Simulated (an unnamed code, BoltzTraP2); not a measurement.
**KCuI2 (invented, alpha-NaFeO2 type): deformation potentials from strained cells**

Wanted: volume and shear deformation potentials of KCuI2 (invented, alpha-NaFeO2 type), with elastic constants from the same runs. The cell was relaxed beforehand at this level; its volume lies 6.4 % under that of the starting entry.

Program: the unnamed code. Level of theory: DFT PBE, scalar-relativistic, plane waves, PAW. Results are calculated unless marked as measured.

## Step 1: The starting structure

It takes space group R-3m (No. 166, trigonal). Conventional cell: a = 4.420 Å, b = 4.420 Å, c = 23.324 Å, α = 90.00°, β = 90.00°, γ = 120.00°. K has 6 I at 3.49 Å nearest. Cu has 6 I at 2.96 Å nearest. Nearest to I lie 3 Cu at 2.96 Å and 3 K at 3.49 Å. Farther neighbours and most contacts between anions are not listed.

## Step 2: Tight relaxation

The runs that follow take small differences, which need a base closer to rest than an ordinary relaxation gives.

File input.yaml:

```yaml
crystal:
  lattice:
    - [2.2097666254, 1.275809356, 7.7745651871]
    - [-2.2097666254, 1.275809356, 7.7745651871]
    - [0.0, -2.551618712, 7.7745651871]
  atoms:
    - { symbol: K, position: [1.0, 0.0, 0.0] }
    - { symbol: Cu, position: [0.5, 0.5, 0.5] }
    - { symbol: I, position: [0.2312591592, 0.2312591592, 0.2312591592] }
    - { symbol: I, position: [0.7687408408, 0.7687408408, 0.7687408408] }
kpoints:
  mp_grid: { grid: [9, 9, 9] }
hamiltonian:
  xc: pbe
scf:
  occupations: { method: fixed }
output:
  forces: true
  stress: true
  eigenvalues: true
relax:
  adjacent_minimum: "off"
  f_tol: 0.001
  max_steps: 60
  cell: { stress_tol: 0.01 }
```

Run with:

```sh
> dft run input.yaml --threads 2 --pin off --max-ram 5120MiB --backend cpu --events-out ev --progress --plain --runs-dir out
```

Numbers of over 12 decimals in the logs are rounded to 6 here.

Log:

```text
[...]
cell:  # Å, volume = 131.4560 Å³
    - [2.209357, 1.275573, 7.774241]
    - [-2.209357, 1.275573, 7.774241]
    - [0, -2.551146, 7.774241]
  atoms:
    - { symbol: K, position: [1.000000, -5.551115123125783e-17, 0.0] }
    - { symbol: Cu, position: [0.500000, 0.500000, 0.500000] }
    - { symbol: I, position: [0.231268, 0.231268, 0.231268] }
    - { symbol: I, position: [0.768732, 0.768732, 0.768732] }
[key lines of the parts left out:]
SCF converged after 7 iterations
Free energy (F): -23191.242482 eV
Fermi energy:    6.393522 eV
P = ⅓ Tr σ = -0.0061 GPa (-0.061 kbar)
```

It took 25 s on 2 threads of Intel Xeon Platinum 8488C (Sapphire Rapids), shared host; peak memory 0.69 GiB.

Little changed from the start: no atom moved by 0.005 Å and no cell edge by 0.1 %.

This step gave:

```
free energy                         : -23191.2425 eV
pressure                            : -0.006130 GPa
energy per atom                     : -5797.8106 eV
volume per atom                     : 32.86 Å³
VBM k                               : 0.4444, 0.4444, 0.4444
CBM k                               : 0, 0, 0
gap on the ground-state mesh        : 1.477 eV
direct gap on the ground-state mesh : 1.539 eV
```

## Step 3: Curvature at the band edges

Central differences along 13 directions give the curvature at each extremum. Two step lengths are used, which the caption names.

File input.yaml:

```yaml
crystal:
  lattice:
    - [2.2093572056, 1.2755729774, 7.7742409555]
    - [-2.2093572056, 1.2755729774, 7.7742409555]
    - [0.0, -2.5511459548, 7.7742409555]
  atoms:
    - { symbol: K, position: [1.0, 0.0, 0.0] }
    - { symbol: Cu, position: [0.5, 0.5, 0.5] }
    - { symbol: I, position: [0.2312679504, 0.2312679504, 0.2312679504] }
    - { symbol: I, position: [0.7687320496, 0.7687320496, 0.7687320496] }
kpoints:
  mp_grid: { grid: [9, 9, 9] }
hamiltonian:
  xc: pbe
scf:
  occupations: { method: gaussian, width: 0.01 }
  n_extra_bands: 10
output:
  eigenvalues: true
  eigenstates:
    kpoints:
      - [0.0, 0.0, 0.0]
      - [0.002813041, -0.002813041, 0.0]
      - [0.00162411, 0.00162411, -0.00324822]
      - [0.009898471, 0.009898471, 0.009898471]
      - [0.00313754, -0.000840701, -0.002296838]
      - [0.000840701, -0.00313754, 0.002296838]
      - [0.008988396, 0.005010156, 0.006999276]
      - [-0.005010156, -0.008988396, -0.006999276]
      [... 204 more points cut here ...]
checkpoint:
  read: start.run
  write: ck
  compress: false
  write_wavefunctions: false
  write_every: 100000
```

Log:

```text
Warning: checkpoint.read: basis.xc_grid differs: saved 2, current 1 (points along each axis for each point of the dense box; where the key is left out runs that use forces, runs that use the stress, dielectric runs by a finite field, finite-displacement phonons, runs of phonons.displacement_patterns under a GGA or a meta-GGA, phonons by method: dfpt, dielectric runs by the response, runs on support functions, runs on [...]
[...]
--- Band table (eV; the first three rows and the last of 85) ---
  k-point 0: bands = [... 27 lower, 5.4504, 5.5597, 6.3322, 6.3322, 7.8709, 9.8748, 10.6220, 11.7747, ... 6 higher]
  k-point 1: bands = [... 27 lower, 5.5245, 5.6138, 6.1955, 6.3113, 8.3269, 10.2167, 10.5165, 11.3139, ... 6 higher]
  k-point 2: bands = [... 27 lower, 5.5806, 5.6421, 6.0147, 6.2903, 8.9789, 10.0174, 10.6200, 11.7969, ... 6 higher]
  k-point 84: bands = [... 27 lower, 5.5176, 5.6472, 6.1988, 6.3485, 9.0589, 10.0946, 10.1973, 11.4528, ... 6 higher]
[key lines of the parts left out:]
SCF converged after 3 iterations
Free energy (F): -23191.242491 eV
Fermi energy:    7.132244 eV
```

Elapsed: 20 s, on 2 threads; peak memory 0.82 GiB.

This step gave:

| Item | Value |
| --- | --- |
| gap | 1.476 eV |
| least direct gap at the extrema | 1.539 eV |

Principal masses from central differences at 0.008 and 0.03 1/Å; none where several bands meet, where no mass tensor could be fitted or where the gap at the point is too small for a parabola. Band extrema:

```
      band  point    k1    k2    k3  valleys in the zone  degeneracy  E - E_VBM (eV)  direct gap there (eV)  m1 (m_e)  m2 (m_e)  m3 (m_e)  DOS mass of one valley (m_e)  conductivity mass (m_e)  non-parabolicity (1/eV)
conduction      Γ     0     0     0                    1           1           1.476                  1.539     0.235     0.235     0.259                         0.243                    0.243                        -
conduction      F     0  -0.5  -0.5                    3           1           1.892                  1.998     0.359     0.539     0.664                         0.504                    0.488                        -
   valence      T  -0.5  -0.5  -0.5                    1           2               0                  2.512         -         -         -                             -                        -                        -
   valence      L     0     0  -0.5                    3           1          -0.073                  2.434     0.672      5.07      23.3                           4.3                     1.74                        -
```

The refined gap is 1.476 eV, within a few meV of the value on the ground-state mesh. Spin–orbit coupling is left out, and with these heavy atoms it can move the edges and change the masses.

## Step 4: Strained cell: uniform, +0.5 %

Uniform scaling of the cell gives the volume potentials and the stiffness against it.

The cell differs from the one that the last finished run ended in (a 8.182 → 8.223 Å, b 8.182 → 8.223 Å, c 8.182 → 8.223 Å).

File input.yaml:

```yaml
crystal:
  lattice:
    - [2.2204039917, 1.2819508423, 7.8131121603]
    - [-2.2204039917, 1.2819508423, 7.8131121603]
    - [0.0, -2.5639016846, 7.8131121603]
  atoms:
    - { symbol: K, position: [1.0, 0.0, 0.0] }
    - { symbol: Cu, position: [0.5, 0.5, 0.5] }
    - { symbol: I, position: [0.2312679504, 0.2312679504, 0.2312679504] }
    - { symbol: I, position: [0.7687320496, 0.7687320496, 0.7687320496] }
kpoints:
  mp_grid: { grid: [6, 6, 6] }
hamiltonian:
  xc: pbe
scf:
  occupations: { method: gaussian, width: 0.01 }
  n_extra_bands: 8
output:
  forces: true
  stress: true
  eigenvalues: true
  eigenstates:
    kpoints:
      - [0.0, 0.0, 0.0]
      - [0.0, 0.5, 0.5]
      - [0.5, 0.0, 0.5]
      - [0.5, 0.5, 0.0]
      - [0.5, 0.5, 0.5]
  write_potential: true
  volumetric_format: npy
relax:
  adjacent_minimum: "off"
  f_tol: 0.002
  max_steps: 30
```

Log:

```text
[...]
--- Relaxed structure (3 steps of the walk, 3 accepted, 0 SCFs on fresh bases) ---
  F+E_penalty+E_count = -23191.23985372 eV   max|allowed force component| = 1.076e-5 eV/Å
  atoms:
    - { symbol: K, position: [1.0, 0.0, 5.551115123125783e-17] }
    - { symbol: Cu, position: [0.5, 0.5, 0.5] }
    - { symbol: I, position: [0.231108, 0.231108, 0.231108] }
    - { symbol: I, position: [0.768892, 0.768892, 0.768892] }
[key lines of the parts left out:]
SCF converged after 5 iterations
Free energy (F): -23191.239854 eV
Fermi energy:    6.945999 eV
P = ⅓ Tr σ = -0.3241 GPa (-3.241 kbar)
```

Elapsed: 11 s, on 2 threads; peak memory 0.56 GiB.

No atom moved by 0.005 Å in the relaxation.

From the run's Fermi level; bands 1 to 31 are filled. Levels at the listed points:

```
 k1   k2   k3  band 29 (eV)  band 30 (eV)  band 31 (eV)  band 32 (eV)  band 33 (eV)  band 34 (eV)
  0    0    0        -1.529       -0.7778       -0.7778        0.7185         2.765         3.481
  0  0.5  0.5        -1.552       -0.9443       -0.8193         1.169           2.8         2.943
0.5    0  0.5        -1.552       -0.9443       -0.8193         1.169           2.8         2.943
0.5  0.5    0        -1.552       -0.9443       -0.8193         1.169           2.8         2.943
0.5  0.5  0.5         -1.52       -0.7186       -0.7186         1.738         2.678          2.95
```

The pressure is -0.32 GPa.

## Step 5: Strained cell: uniform, -0.5 %

The opposite sign, so that central differences cancel the even orders.

The cell differs from the one that the last finished run ended in (a 8.223 → 8.141 Å, b 8.223 → 8.141 Å, c 8.223 → 8.141 Å).

Changes to input.yaml since step 4:

```diff
@@ -2,5 +2,5 @@
   lattice:
-    - [2.2204039917, 1.2819508423, 7.8131121603]
-    - [-2.2204039917, 1.2819508423, 7.8131121603]
-    - [0.0, -2.5639016846, 7.8131121603]
+    - [2.1983104196, 1.2691951125, 7.7353697507]
+    - [-2.1983104196, 1.2691951125, 7.7353697507]
+    - [0.0, -2.538390225, 7.7353697507]
   atoms:
```

Log:

```text
[...]
Crystal: 4 atoms, lattice volume = 129.494 Å³
Basis set: ecut = 420 eV, 2539 PW (Γ), FFT grids on a1−a2, a2, −a2+a3, exchange–correlation on 60×120×60 points (8 copies of the dense FFT grid, shifted against one another)
Bands: 39, of which v1, the nominal top of the filled ones, is band 31 counted from 1 (30 counted from 0)
Symmetry: 12 space group operations
[...]
--- Relaxed structure (3 steps of the walk, 3 accepted, 0 SCFs on fresh bases) ---
  F+E_penalty+E_count = -23191.23981843 eV   max|allowed force component| = 2.318e-5 eV/Å
  atoms:
    - { symbol: K, position: [1.000000, -5.551115123125783e-17, 0.0] }
    - { symbol: Cu, position: [0.500000, 0.500000, 0.500000] }
    - { symbol: I, position: [0.231433, 0.231433, 0.231433] }
    - { symbol: I, position: [0.768567, 0.768567, 0.768567] }
[key lines of the parts left out:]
SCF converged after 5 iterations
Free energy (F): -23191.239818 eV
Fermi energy:    7.324855 eV
P = ⅓ Tr σ = 0.3454 GPa (3.454 kbar)
```

The job ended after 11 s (2 threads; peak memory 0.55 GiB; 21 s of CPU time).

Hardly anything moved in the relaxation; the energy changed by under 0.2 meV an atom.

From the run's Fermi level; bands 1 to 31 are filled. Levels at the listed points:

```
 k1   k2   k3  band 29 (eV)  band 30 (eV)  band 31 (eV)  band 32 (eV)  band 33 (eV)  band 34 (eV)
  0    0    0         -1.62        -0.825        -0.825        0.7575         2.718         3.494
  0  0.5  0.5        -1.643       -0.9926       -0.8694         1.137         2.717         2.922
0.5    0  0.5        -1.643       -0.9926       -0.8694         1.137         2.717         2.922
0.5  0.5    0        -1.643       -0.9926       -0.8694         1.137         2.717         2.922
0.5  0.5  0.5        -1.609       -0.7576       -0.7576         1.811         2.627         2.994
```

The pressure is 0.35 GPa.

## Step 6: Strained cell: along x, +0.5 %

A stretch along x gives the potentials and stresses for that axis.

The cell differs from the one that the last finished run ended in (a 8.141 → 8.185 Å, b 8.141 → 8.185 Å, c 8.141 → 8.182 Å).

Changes to input.yaml since step 5:

```diff
@@ -2,5 +2,5 @@
   lattice:
-    - [2.1983104196, 1.2691951125, 7.7353697507]
-    - [-2.1983104196, 1.2691951125, 7.7353697507]
-    - [0.0, -2.538390225, 7.7353697507]
+    - [2.2204039917, 1.2755729774, 7.7742409555]
+    - [-2.2204039917, 1.2755729774, 7.7742409555]
+    - [0.0, -2.5511459548, 7.7742409555]
   atoms:
```

Log:

```text
[...]
Crystal: 4 atoms, lattice volume = 132.113 Å³
Basis set: ecut = 420 eV, 2605 PW (Γ), FFT grids on a1−a2, a2, −a2+a3, exchange–correlation on 60×120×60 points (8 copies of the dense FFT grid, shifted against one another)
Bands: 39, of which v1, the nominal top of the filled ones, is band 31 counted from 1 (30 counted from 0)
Symmetry: 4 space group operations
[...]
--- Relaxed structure (6 steps of the walk, 5 accepted, 0 SCFs on fresh bases) ---
  F+E_penalty+E_count = -23191.24188252 eV   max|allowed force component| = 3.394e-4 eV/Å
  atoms:
    - { symbol: K, position: [1.0, 5.551115123125783e-17, 0.0] }
    - { symbol: Cu, position: [0.5, 0.5, 0.5] }
    - { symbol: I, position: [0.234451, 0.234451, 0.224835] }
    - { symbol: I, position: [0.765549, 0.765549, 0.775165] }
[key lines of the parts left out:]
SCF converged after 2 iterations
Free energy (F): -23191.241883 eV
Fermi energy:    7.076577 eV
P = ⅓ Tr σ = -0.1039 GPa (-1.039 kbar)
```

It took 37 s on 2 threads; peak memory 0.65 GiB; 72 s of CPU time.

Relaxation path:

```
step  energy less that of the first step (eV)  largest force component (eV/Å)
   1                                   0.0000                          0.0133
   2                                  -0.0001                          0.0111
   3                                  -0.0003                          0.0068
   4                                  -0.0003                          0.0097
   5                                  -0.0003                          0.0003
   6                                  -0.0003                          0.0003
```

Relaxation step 4 was tried and not accepted.

The run keeps the 4 symmetry operations that it works with, so distortions that break them were not tested.

The atoms that moved most (Å):

```
atom     dx      dy      dz  length
  I4  0.000  -0.025   0.001   0.025
  I3  0.000   0.025  -0.001   0.025
```

Final coordinates:

```xyz
4
Lattice="2.2204 1.2756 7.7742 -2.2204 1.2756 7.7742 0.0000 -2.5511 7.7742" Properties=species:S:1:pos:R:3 pbc="T T T"
K     2.2204    1.2756    7.7742
Cu    0.0000    0.0000   11.6614
I     0.0000    0.0245    5.3933
I     0.0000   -0.0245   17.9294
```

From the run's Fermi level; bands 1 to 31 are filled. Levels at the listed points:

```
 k1   k2   k3  band 29 (eV)  band 30 (eV)  band 31 (eV)  band 32 (eV)  band 33 (eV)  band 34 (eV)
  0    0    0        -1.568       -0.8233       -0.7868        0.7239         2.736         3.491
  0  0.5  0.5        -1.589       -0.9772       -0.8359         1.152         2.769         2.929
0.5    0  0.5        -1.589       -0.9772       -0.8359         1.152         2.769         2.929
0.5  0.5    0        -1.596       -0.9596       -0.8661         1.156          2.77         2.934
0.5  0.5  0.5        -1.558       -0.7615       -0.7239         1.748         2.649          2.97
```

First to last step the energy falls by 0.000 eV; the largest move, 0.025 Å, is that of I4 and 1 other atom alike.

## Step 7: Strained cell: along x, -0.5 %

The opposite sign, so that central differences cancel the even orders.

The cell differs from the one that the last finished run ended in (γ 31.5 → 31.2°; other edges change by under 0.2 %).

Changes to input.yaml since step 6:

```diff
@@ -2,4 +2,4 @@
   lattice:
-    - [2.2204039917, 1.2755729774, 7.7742409555]
-    - [-2.2204039917, 1.2755729774, 7.7742409555]
+    - [2.1983104196, 1.2755729774, 7.7742409555]
+    - [-2.1983104196, 1.2755729774, 7.7742409555]
     - [0.0, -2.5511459548, 7.7742409555]
```

Log:

```text
[...]
Crystal: 4 atoms, lattice volume = 130.799 Å³
Basis set: ecut = 420 eV, 2585 PW (Γ), FFT grids on a1−a2, a2, −a2+a3, exchange–correlation on 60×120×60 points (8 copies of the dense FFT grid, shifted against one another)
Bands: 39, of which v1, the nominal top of the filled ones, is band 31 counted from 1 (30 counted from 0)
Symmetry: 4 space group operations
[...]
--- Relaxed structure (5 steps of the walk, 4 accepted, 0 SCFs on fresh bases) ---
  F+E_penalty+E_count = -23191.24181522 eV   max|allowed force component| = 2.509e-4 eV/Å
  atoms:
    - { symbol: K, position: [1.0, 5.551115123125783e-17, 0.0] }
    - { symbol: Cu, position: [0.5, 0.5, 0.5] }
    - { symbol: I, position: [0.228815, 0.228815, 0.236303] }
    - { symbol: I, position: [0.771185, 0.771185, 0.763697] }
[key lines of the parts left out:]
SCF converged after 6 iterations
Free energy (F): -23191.241815 eV
Fermi energy:    7.208412 eV
P = ⅓ Tr σ = 0.1102 GPa (1.102 kbar)
```

It took 33 s on 2 threads; peak memory 0.65 GiB; 64 s of CPU time.

Relaxation path:

```
step  energy less that of the first step (eV)  largest force component (eV/Å)
   1                                   0.0000                          0.0131
   2                                  -0.0001                          0.0107
   3                                  -0.0002                          0.0029
   4                                  -0.0002                          0.0093
   5                                  -0.0003                          0.0003
```

Relaxation step 4 was tried and not accepted.

The run keeps the 4 symmetry operations that it works with, so distortions that break them were not tested.

The atoms that moved most (Å):

```
atom     dx      dy      dz  length
  I3  0.000  -0.019   0.001   0.019
  I4  0.000   0.019  -0.001   0.019
```

Final coordinates:

```xyz
4
Lattice="2.1983 1.2756 7.7742 -2.1983 1.2756 7.7742 0.0000 -2.5511 7.7742" Properties=species:S:1:pos:R:3 pbc="T T T"
K     2.1983    1.2756    7.7742
Cu    0.0000    0.0000   11.6614
I     0.0000   -0.0191    5.3948
I     0.0000    0.0191   17.9279
```

From the run's Fermi level; bands 1 to 31 are filled. Levels at the listed points:

```
 k1   k2   k3  band 29 (eV)  band 30 (eV)  band 31 (eV)  band 32 (eV)  band 33 (eV)  band 34 (eV)
  0    0    0        -1.598       -0.8312       -0.7996        0.7349          2.73          3.47
  0  0.5  0.5        -1.621       -0.9794       -0.8678         1.138         2.733         2.917
0.5    0  0.5        -1.621       -0.9794       -0.8678         1.138         2.733         2.917
0.5  0.5    0        -1.617       -0.9939       -0.8427          1.14         2.732         2.917
0.5  0.5  0.5        -1.587       -0.7674       -0.7349         1.784         2.641         2.951
```

First to last step the energy falls by 0.000 eV; the largest move, 0.019 Å, is that of I3 and 1 other atom alike.

(Continued in part 2 of 2.)

[Launcher and loader lines and one remark on files are left out of these logs.]

[Logs are printed without paths, hosts, clocks, repeated set-up lines and the standing remarks that a program may print on its own settings, such as how far it seeks lower states.]

[Hosts, paths, dates, database ids (printed as entryN), source tags and the programs' standing remarks are cut or masked in the printed files.]
